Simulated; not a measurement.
## VN (001), rock salt: biaxial strain and the free axis

A thin film takes the in-plane lattice of its substrate and is free along the normal. How do the free axis and the stress follow the misfit? The strained cell has c along the film normal; unstrained it is a = 2.8803 Å, b = 2.8803 Å, c = 4.0734 Å, α = 90.00°, β = 90.00°, γ = 90.00°, with 4 atoms. The symmetry of the cell is held, so distortions that would lower it, which this phase may prefer, aren't tested.

Calculated with an electronic-structure code, PBEsol, PAW files of the set soft_1, cutoff 600 eV, Fermi–Dirac smearing 0.05 eV, k-mesh 15×15×11, no spin polarisation, no spin-orbit coupling.

Relaxed positions at 0 %:

```
atom       x       y       z
   V  0.0000  0.0000  0.0000
   V  0.5000  0.5000  0.5000
   N  0.0000  0.0000  0.5000
   N  0.5000  0.5000  0.0000
```

| ε∥ (%) | a (Å) | c (Å) | ε⊥ (%) | σ (GPa, tension positive) |
| --- | --- | --- | --- | --- |
| −3 | 2.7939 | 4.1380 | 1.588 | −28.43 |
| −2 | 2.8227 | 4.1155 | 1.034 | −17.76 |
| −1 | 2.8515 | 4.0955 | 0.543 | −8.13 |
| 0 | 2.8803 | 4.0759 | 0.063 | 0.30 |
| 1 | 2.9091 | 4.0545 | −0.463 | 7.36 |
| 3 | 2.9667 | 4.0145 | −1.444 | 18.89 |

**Question.** Fit both responses and give the free strain and the stress at +2 %, a row left out above.

Least squares with y = y0 + y1 ε + y2 ε² (ε in %) gives ε⊥ = 0.042 + (−0.5027) ε + (0.0027) ε² and σ = 0.21 + (7.873) ε + (−0.555) ε² GPa. The linear terms put the ratio of free to applied strain at −0.503 and the biaxial modulus at 787 GPa.

At +2 % the free strain comes out as −0.953 %. The run itself gives −1.007 %, so the estimate misses by 0.054 %, more than the largest misfit of the fitted rows (0.024 %).

The stress comes out as 13.74 GPa. The run itself gives 13.31 GPa, so the estimate misses by 0.43 GPa, more than the largest misfit of the fitted rows (0.17 GPa).

For a cubic crystal strained in (001), ε⊥/ε∥ = −R with R = 2C12/C11, the modulus is C11 + C12 − 2C12²/C11 = C11(1 + R/2 − R²/2), so C11 = 700 GPa and C12 = 176 GPa.

The negative ε² term means that the crystal stiffens in compression and softens in tension.

Wall times in the study that this comes from, which may hold more runs than are used here (cell relaxation, PBEsol, VN, cutoff 600 eV), all on 4 threads of Arm Neoverse V1, shared host:

| atoms | k-mesh | runs | wall time |
| --- | --- | --- | --- |
| 2 | 18×18×18 | 1 | 5.7 s |
| 4 | 15×15×11 | 7 | 14 to 17 s each |

[Logs are printed without paths, hosts, clocks, repeated set-up lines and the standing remarks that a program may print on its own settings, such as how far it seeks lower states.]
